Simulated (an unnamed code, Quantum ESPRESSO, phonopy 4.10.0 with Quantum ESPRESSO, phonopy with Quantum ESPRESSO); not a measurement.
## Cs3SCl (Pm-3m): zone-centre modes from displaced atoms

Is this structure of Cs3SCl (Pm-3m) stable at the zone centre, and do the programs agree?

Main program and level: unnamed code; DFT PBE, scalar-relativistic, plane waves, PAW (first level).

Most raw output is cut from this account.

The structure was built from a prototype and need not be the compound's stable phase.

**1. Set-up**

The structure is cubic, space group Pm-3m (No. 221). Conventional cell: a = 6.669 Å, b = 6.669 Å, c = 6.669 Å, α = 90.00°, β = 90.00°, γ = 90.00°. Nearest to Cl lie 12 Cs at 4.72 Å. Nearest to S lie 6 Cs at 3.33 Å. Nearest to Cs lie 2 S at 3.33 Å. Farther neighbours and most contacts between anions are not listed.

**2. A probe with smearing**

A cheap run with smearing and empty bands tells whether the crystal has a gap, which sets the smearing width and the k meshes later on.

File input.yaml:

```yaml
crystal:
  lattice:
    - [6.669, 0.0, 0.0]
    - [0.0, 6.669, 0.0]
    - [0.0, 0.0, 6.669]
  atoms:
    - { symbol: Cl, position: [0.0, 0.0, 0.0] }
    - { symbol: S, position: [0.5, 0.5, 0.5] }
    - { symbol: Cs, position: [0.5, 0.5, 0.0] }
    - { symbol: Cs, position: [0.5, 0.0, 0.5] }
    - { symbol: Cs, position: [0.0, 0.5, 0.5] }
kpoints:
  mp_grid: { grid: [4, 4, 4] }
hamiltonian:
  xc: pbe
scf:
  occupations: { method: gaussian, width: 0.1 }
output:
  forces: true
  stress: true
  eigenvalues: true
```

Run with:

```bash
$ dft run input.yaml --threads 2 --pin off --max-ram 5120MiB --backend cpu --events-out ev --progress --plain --runs-dir out
```

Run time: 2.4 s. Hardware: 2 threads of Arm Neoverse V2, shared host; peak memory 0.5 GiB; 4.6 s of CPU time.

Worked out from the results:

* pressure: -0.1119 GPa
* gap on the k-mesh: 1.180 eV
* volume per atom: 59.32 Å³

A gap of 1.2 eV opens on this mesh, so the crystal is taken as an insulator; the start stands at -0.11 GPa.

**3. Relaxing the cell and atoms**

Harmonic phonons need atoms free of forces, and the cell at zero pressure is wanted, so the reference level first brings cell and atoms to rest.

input.yaml: that of step 2 with these lines changed.

```diff
@@ -16,3 +16,3 @@
 scf:
-  occupations: { method: gaussian, width: 0.1 }
+  occupations: { method: gaussian, width: 0.02 }
 output:
@@ -21 +21,6 @@
   eigenvalues: true
+relax:
+  adjacent_minimum: "off"
+  f_tol: 0.005
+  max_steps: 80
+  cell: { stress_tol: 0.05 }
```

The job ended after 11 s (2 threads; peak memory 0.52 GiB).

Step by step:

```csv
step,energy less that of the first step (eV),largest force component (eV/Å),pressure (GPa),volume (Å³)
1,0.0000,0.0000,-0.11,296.61
2,-0.0006,0.0000,-0.08,295.60
3,-0.0013,0.0000,0.00,292.76
4*,-0.0013,0.0000,0.00,292.76
```

Relaxation steps marked * repeat the geometry before them on a plane-wave basis chosen anew for their cell, so energy and pressure can jump there.

The run keeps the 48 symmetry operations that it works with, so distortions that break them were not tested.

```
conventional cell, symmetrised  before  after  change
                         a (Å)   6.669  6.640  -0.4 %
                         b (Å)   6.669  6.640  -0.4 %
                         c (Å)   6.669  6.640  -0.4 %
              volume (Å³/atom)   59.32  58.55  -1.3 %
```

Numbers from this step:

```
pressure          : 0.001995 GPa
gap on the k-mesh : 1.174 eV
volume per atom   : 58.55 Å³
```

**4. Tight relaxation**

Linear response wants forces and stress near zero, so the relaxation is tightened. Mesh or smearing change with it, which can move the cell a little.

File input.yaml:

```yaml
crystal:
  lattice:
    - [6.6400613938, 0.0, 0.0]
    - [0.0, 6.6400613938, 0.0]
    - [0.0, 0.0, 6.6400613938]
  atoms:
    - { symbol: Cl, position: [0.0, 0.0, 0.0] }
    - { symbol: S, position: [0.5, 0.5, 0.5] }
    - { symbol: Cs, position: [0.5, 0.5, 0.0] }
    - { symbol: Cs, position: [0.5, 0.0, 0.5] }
    - { symbol: Cs, position: [0.0, 0.5, 0.5] }
kpoints:
  mp_grid: { grid: [4, 4, 4] }
hamiltonian:
  xc: pbe
scf:
  occupations: { method: fixed }
output:
  forces: true
  stress: true
  eigenvalues: true
relax:
  adjacent_minimum: "off"
  f_tol: 0.001
  max_steps: 60
  cell: { stress_tol: 0.01 }
```

Run time: 5.8 s. Hardware: 2 threads; peak memory 0.52 GiB; 11 s of CPU time.

Little changed from the start: no atom moved by 0.005 Å and no cell edge by 0.1 %.

Worked out from the results:

```yaml
pressure: 0.001994 GPa
```

The pressure is down to 0.002 GPa, small enough for phonons.

**5. Linear response in the unnamed code**

Linear response needs no supercell and no finite shift, so it serves as the reference. The response to a field is asked too, for the Born charges and infrared strengths.

input.yaml: that of step 4 with these lines changed.

```diff
@@ -18,9 +18,6 @@
 output:
-  forces: true
-  stress: true
   eigenvalues: true
-relax:
-  adjacent_minimum: "off"
-  f_tol: 0.001
-  max_steps: 60
-  cell: { stress_tol: 0.01 }
+phonons:
+  method: dfpt
+  dielectric: true
+  rigid_motions: translations
```

Run time: 1.8 min. Hardware: 2 threads; peak memory 1.5 GiB; 3.5 min of CPU time.

Numbers from this step:

```yaml
sum_rule_residual_before_enforcement: 1.80e-4 eV/Å²
miss_of_the_charge_sum_rule: 0.005565 e
estimated_error_of_the_dielectric_tensor: 0.007516
estimated_error_of_the_born_charges: 0.01876 e
highest_optical_zone_centre_mode_no_lo_to_term: 141.9 cm⁻¹
lowest_optical_zone_centre_mode: -53.24 cm⁻¹
mean_high_frequency_dielectric_constant: 2.575
largest_born_charge_in_size_third_of_the_trace: 2.386 e
highest_mode_moved_by_the_lo_to_term: 184.6 cm⁻¹
```

No LO-TO term; unit eigenvectors of the mass-weighted matrix. The modes at Γ (shares of kinetic energy by element, %) (negative means imaginary):

| mode | frequency (cm⁻¹) | symmetry | Cl % | S % | Cs % |
| --- | --- | --- | --- | --- | --- |
| 1 | -53.2 | T1u | 73 | 2 | 25 |
| 2 | -53.2 | T1u | 73 | 2 | 25 |
| 3 | -53.2 | T1u | 73 | 2 | 25 |
| 4 | -23.1 | T2u | 0 | 0 | 100 |
| 5 | -23.1 | T2u | 0 | 0 | 100 |
| 6 | -23.1 | T2u | 0 | 0 | 100 |
| 7 | 0.0 | T1u | 8 | 7 | 86 |
| 8 | 0.0 | T1u | 8 | 7 | 86 |
| 9 | 0.0 | T1u | 8 | 7 | 86 |
| 10 | 48.8 | T1u | 19 | 15 | 66 |
| 11 | 48.8 | T1u | 19 | 15 | 66 |
| 12 | 48.8 | T1u | 19 | 15 | 66 |
| 13 | 141.9 | T1u | 0 | 76 | 24 |
| 14 | 141.9 | T1u | 0 | 76 | 24 |
| 15 | 141.9 | T1u | 0 | 76 | 24 |

Displacements in mode 1 (-53.2 cm⁻¹), the largest set to 1:
```
Cl1  0.16  1.00  0.27
S2   0.03  0.19  0.05
Cs3 -0.03 -0.20  0.03
Cs4 -0.03  0.09 -0.06
Cs5  0.01 -0.20 -0.06
```

Displacements in mode 4 (-23.1 cm⁻¹), the largest set to 1:
```
Cl1  0.00  0.00  0.00
S2   0.00  0.00  0.00
Cs3 -0.03  1.00  0.00
Cs4  0.03  0.00  0.00
Cs5  0.00 -1.00  0.00
```

Transverse modes; imaginary modes left out. Infrared lines, with heights relative to the strongest:

| position (cm⁻¹) | label | IR intensity ((D/Å)²/amu), degenerate modes summed, relative |
| --- | --- | --- |
| 49 | T1u | 0.1 |
| 142 | T1u | 100 |

The lowest optical mode at Γ is imaginary, 53i cm⁻¹.

**6. Forces on displaced atoms, Quantum ESPRESSO PBE**

At the zone centre all cells move alike, so single atoms of the unit cell are moved, by 0.02 Å along the few directions that symmetry leaves unlike. Plane waves with SSSP efficiency potentials: the basis doesn't move with the atoms and converges with the cutoff.

This step: DFT PBE, scalar-relativistic, plane waves, SSSP efficiency pseudopotentials (Quantum ESPRESSO 7.5).

File forces.py:

```python
import os
import numpy as np
from ase.io import read, write
from ase.calculators.espresso import Espresso, EspressoProfile
from glob import glob

def calculator(label):
    return Espresso(profile=EspressoProfile(command='mpirun -n 2 pw.x -nk 2', pseudo_dir=os.path.abspath('pseudo')), directory=label,
                    pseudopotentials={'Cl': 'Cl.upf', 'S': 'S.upf', 'Cs': 'Cs.upf'}, kpts=(4, 4, 4),
                    input_data=dict(ecutwfc=45.0, ecutrho=360.0, occupations='smearing', smearing='gaussian', degauss=0.002, conv_thr=1e-10,
                                    mixing_beta=0.7, electron_maxstep=200, tprnfor=True, tstress=False))

forces = []
for name in sorted(glob('POSCAR-*')):
    atoms = read(name, format='vasp')
    atoms.calc = calculator(name.replace('POSCAR', 'disp'))
    forces.append(atoms.get_forces())
    print(name, 'energy', round(atoms.get_potential_energy(), 6), 'eV  largest force', round(float(abs(forces[-1]).max()), 5), 'eV/A', flush=True)
np.save('forces.npy', np.array(forces))
```

File POSCAR:

```
Cl S  Cs
 1.0000000000000000
     6.6400613937999999    0.0000000000000000    0.0000000000000000
     0.0000000000000000    6.6400613937999999    0.0000000000000000
     0.0000000000000000    0.0000000000000000    6.6400613937999999
 Cl  S   Cs 
   1   1   3
Direct
  0.0000000000000000  0.0000000000000000  0.0000000000000000
  0.5000000000000000  0.5000000000000000  0.5000000000000000
  0.5000000000000000  0.5000000000000000  0.0000000000000000
  0.5000000000000000  0.0000000000000000  0.5000000000000000
  0.0000000000000000  0.5000000000000000  0.5000000000000000
```

File displace.py:

```python
import phonopy
from phonopy.interface.calculator import read_crystal_structure, write_supercells_with_displacements

cell, info = read_crystal_structure('POSCAR', interface_mode='vasp')
ph = phonopy.Phonopy(cell, supercell_matrix=[1, 1, 1], primitive_matrix='P')
ph.generate_displacements(distance=0.02)
write_supercells_with_displacements('vasp', ph.supercell, ph.supercells_with_displacements)
ph.save('phonopy_disp.yaml')
print(len(ph.supercells_with_displacements), 'displaced supercells of', len(ph.supercell), 'atoms')
```

Run with:

```bash
$ python displace.py
$ python forces.py
```

The largest force components lie between 0.0056 and 0.039 eV/Å.

**7. Force constants by phonopy, Quantum ESPRESSO PBE**

Forces over shifts give the constants, symmetry fills in the rest, and the drift of the forces is removed so that the acoustic modes vanish at Γ.

File phonons.py:

```python
import numpy as np
import phonopy

ph = phonopy.load('phonopy_disp.yaml', produce_fc=False, is_nac=False)
f = np.load('forces.npy')
ph.forces = f - f.mean(axis=1, keepdims=True)
ph.produce_force_constants()
ph.symmetrize_force_constants()
ph.run_qpoints([[0, 0, 0]])
print('THz', np.round(ph.qpoints.frequencies[0], 3))
ph.set_irreps([0, 0, 0], degeneracy_tolerance=0.05)
ph.show_irreps()
```

Run with:

```bash
$ python phonons.py
```

Worked out from the results:

- highest optical zone-centre mode (no LO-TO term): 140.8 cm⁻¹
- lowest optical zone-centre mode: -53.37 cm⁻¹

No LO-TO term; unit eigenvectors of the mass-weighted matrix. Modes at Γ, with each element's share of the kinetic energy (negative means imaginary):

| mode | frequency (cm⁻¹) | symmetry | Cl % | S % | Cs % |
| --- | --- | --- | --- | --- | --- |
| 1 | -53.4 | T1u | 73 | 2 | 24 |
| 2 | -53.4 | T1u | 73 | 2 | 24 |
| 3 | -53.4 | T1u | 73 | 2 | 24 |
| 4 | -22.9 | T2u | 0 | 0 | 100 |
| 5 | -22.9 | T2u | 0 | 0 | 100 |
| 6 | -22.9 | T2u | 0 | 0 | 100 |
| 7 | 0.0 | T1u | 8 | 7 | 86 |
| 8 | 0.0 | T1u | 8 | 7 | 86 |
| 9 | 0.0 | T1u | 8 | 7 | 86 |
| 10 | 48.8 | T1u | 19 | 15 | 67 |
| 11 | 48.8 | T1u | 19 | 15 | 67 |
| 12 | 48.8 | T1u | 19 | 15 | 67 |
| 13 | 140.8 | T1u | 0 | 76 | 24 |
| 14 | 140.8 | T1u | 0 | 76 | 24 |
| 15 | 140.8 | T1u | 0 | 76 | 24 |

The highest optical mode goes from 141.9 cm⁻¹ in the first level to 140.8 cm⁻¹ in the same cell.

**8. Side by side: unnamed-code PBE and Quantum ESPRESSO PBE SSSP efficiency 45**

Modes are matched by rank at each shared wavevector, so modes of unlike symmetry can be paired where their order differs.

Worked out from the results:

```yaml
root_mean_square_difference: 0.57 cm⁻¹
largest_difference: 1.12 cm⁻¹
```

Mode numbers are those of the first run; the acoustic modes at Γ are left out. Frequencies side by side, by row:

```
q (reciprocal lattice)  mode  unnamed PBE (cm⁻¹)  Quantum ESPRESSO PBE SSSP efficiency 45 (cm⁻¹)
                 0 0 0     1             -53.24                                          -53.37
                 0 0 0     2             -53.24                                          -53.37
                 0 0 0     3             -53.24                                          -53.37
                 0 0 0     4             -23.07                                          -22.88
                 0 0 0     5             -23.07                                          -22.88
                 0 0 0     6             -23.07                                          -22.88
                 0 0 0    10              48.83                                           48.81
                 0 0 0    11              48.83                                           48.81
                 0 0 0    12              48.83                                           48.81
                 0 0 0    13              141.9                                           140.8
                 0 0 0    14              141.9                                           140.8
                 0 0 0    15              141.9                                           140.8
```

The largest difference on the solved modes is 1.12 cm⁻¹, 0.79 % of the first level's highest frequency.

**9. All levels side by side**

Results are set side by side.

Optical modes at the zone centre, no LO-TO term. Levels:

| level | volume (Å³/atom) | highest (cm⁻¹) | median (cm⁻¹) | lowest optical (cm⁻¹) | imaginary modes | CPU time (s) |
| --- | --- | --- | --- | --- | --- | --- |
| unnamed-code PBE | 58.55 | 141.9 | 12.9 | -53.2 | 6 | 211.2 |
| Quantum ESPRESSO PBE SSSP efficiency 45 | 58.55 | 140.8 | 13 | -53.4 | 6 | – |

The highest mode spans 140.8 to 141.9 cm⁻¹ over the rows.

**10. Summary of results**

| Item | Value |
| --- | --- |
| space group after relaxation | Pm-3m |
| volume per atom | 58.6 Å³ |
| gap on the k-mesh | 1.17 eV |
| highest and lowest optical mode, unnamed-code PBE | 142 and -53 cm⁻¹ |
| highest and lowest optical mode, Quantum ESPRESSO PBE SSSP efficiency 45 | 141 and -53 cm⁻¹ |
| highest optical zone-centre mode (no LO-TO term) (first level) | 141.9 cm⁻¹ |

In words: With unnamed-code PBE the optical modes of Cs3SCl at the zone centre run from 53i to 142 cm⁻¹, so the structure is a saddle point at this level. Without the LO-TO term the highest polar mode is the transverse one. In the first level's cell, Quantum ESPRESSO PBE SSSP efficiency 45 misses unnamed-code PBE by 0.40 % of its highest frequency (root mean square). Imaginary modes count as negative numbers here; near zero a small change of the force constants moves a frequency far, so these shares overstate differences in soft modes and another measure could rank the levels otherwise. Where modes are paired by rank, a crossing of modes can hide larger changes than these shares show. Run on this crystal but set aside and not shown: CP2K PBE DZVP-MOLOPT-SR-GTH (Gaussian sets with semicore s-block shells gave wrong forces in tests; it missed the first level by 5.3 % in the root mean square); SIESTA PBE SZP (a grid too coarse for forces; it missed the first level by 23 % in the root mean square). Every level has imaginary modes at the zone centre, so this structure is a saddle point. No LO-TO term was added to the displaced-cell results, so polar modes near Γ lack their splitting. These are harmonic frequencies at zero temperature: anharmonic shifts and linewidths and thermal expansion are left out. Spin-orbit coupling is left out, which can matter for the heavy elements here. The structure is a hypothetical one, built on a prototype.

[Host names and launcher messages were left out of these logs when they were recorded.]

[Logs are printed without paths, hosts, clocks, repeated set-up lines and the standing remarks that a program may print on its own settings, such as how far it seeks lower states.]

[Hosts, paths, dates, database ids (printed as entryN), source tags and the programs' standing remarks are cut or masked in the printed files.]
